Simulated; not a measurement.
Computed results, one entry a study.

**BN (F-43m):vanadium_B (0), core-level shifts**

The cell holds 64 atoms: 31 B, 32 N and 1 V. Its edges and angles: a = 7.249 Å, b = 7.249 Å, c = 7.249 Å, α = 90.0°, β = 90.0°, γ = 90.0°. It derives from BN (space group F-43m). Nearest the centre at fractional (0.500, 0.500, 0.500): V57 at 0.00 Å, N31 at 1.82 Å, N53 at 1.82 Å, N8 at 1.83 Å, N46 at 1.83 Å, B28 at 2.61 Å, B58 at 2.61 Å, B50 at 2.61 Å.

- method: plane-wave PAW DFT, PBE; core-level binding energies by total-energy differences with a full core hole, atom by atom
- program: unnamed code
- settings: cutoff 420 eV, 1×1×1 k-mesh, smearing width 0.01 eV, host energy dense -271.138 eV/atom, host miss at planned k 0.0406349 eV/atom, planned k 1x1x1 Gamma-centred, labelled N_a: 38, B_b: 0, V_c: 56, N_d: 30, B_e: 27, N_f: 23, B_g: 40, PAW set soft 2, cell from the host's, relaxed in a run of its own
- cost: 1 run, 47 s in all on 4 threads of Arm Neoverse V2, shared host (the runs of this entry)
- notes: In doubt: the core-hole state may not be the lowest, which bears on core levels. The run is spin-polarised, with a total moment of 2.00 μB a cell (absolute 2.20). One k-point samples the zone, so gaps and level spacings can miss the band edges. The program’s warnings: stability check not made. What this leaves open: sampling at the zone centre alone can move energies of charged and open-shell states by tenths of an eV or more in cells of this size; the images are only 7.2 Å apart; PBE makes the gap too small and tends to spread out bound carriers.
- shift of N 1s on N31, 1.8 Å from the centre: -0.83 eV
- shift of B 1s on B28, 2.6 Å from the centre: -0.21 eV
- shift of B 1s on B41, 3.6 Å from the centre: -0.11 eV
- shift of N 1s on N24, 3.0 Å from the centre: -0.02 eV

The largest shift is -0.83 eV, on N31: a lower binding energy, as for an atom that has gained charge or whose hole is screened by the defect's electrons. Total-energy differences hold the final-state screening. The far atom is only some ångströms off, so it stands for the bulk roughly; holes see their images.

[Hosts, paths, dates, database ids (printed as entryN), source tags and the programs' standing remarks are cut or masked in the printed files.]
